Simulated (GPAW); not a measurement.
# Polarising 2H-CrSTe monolayer with a field along the normal

The dipole of the cell at several fields, atoms fixed. What does the strongest field give, and what length does the slope stand for?

**Method.** GPAW 26.7.0, plane waves (400 eV), PAW setups, PBE, 9×9 mesh, a dipole layer in the vacuum; geometry relaxed without an applied field with GPAW. The cell's area is 9.26 Å², and e/ε0 = 180.95 V Å.

The runs, one held back:

```
field (V/Å)  dipole (e Å)
       −0.2       −0.1380
       −0.1       −0.1093
      −0.05       −0.0950
       0.05       −0.0663
        0.1       −0.0520
        0.2       −0.0232
        0.3             ?
```

Q: What is the dipole at 0.3 V/Å?

A: A line through the 6 points has the slope α = 0.287 e Å per V/Å and the intercept p₀ = −0.0806 e Å (r.m.s. residual 3.5e−05). At 0.3 V/Å it gives p = −0.0806 + 0.287 × 0.3 = 0.0054 e Å; the run gives 0.0056 e Å, so the response stays linear to 0.2 % of the induced part. Dividing by ε0 and the area: α/(ε0 A) = 0.287 × 180.95 / 9.26 = 5.61 Å, against 3.18 Å between the outer nuclei.

Caveats: This is the electronic response alone; ions that move would add to it in polar layers. No run was spin-polarised, so magnetic states weren't tested. Spin-orbit coupling is left out, which matters for the heavier atoms here. Layers with unlike faces were relaxed with their cell in a fully periodic cell without the dipole layer, so their atoms felt a small spurious field.

Measured cost of this study's runs, whether or not they are used above (GPAW, PBE, CrTeS, 3 atoms, k-mesh 9×9), all on 1 thread of Arm Neoverse V1, shared host:

| run | cutoff | runs | wall time |
| --- | --- | --- | --- |
| relaxation | 600 eV | 1 | 3 min |
| whole script | 400 eV | 8 | 14 to 43 s each |

[Logs are printed without paths, hosts, clocks, repeated set-up lines and the standing remarks that a program may print on its own settings, such as how far it seeks lower states.]
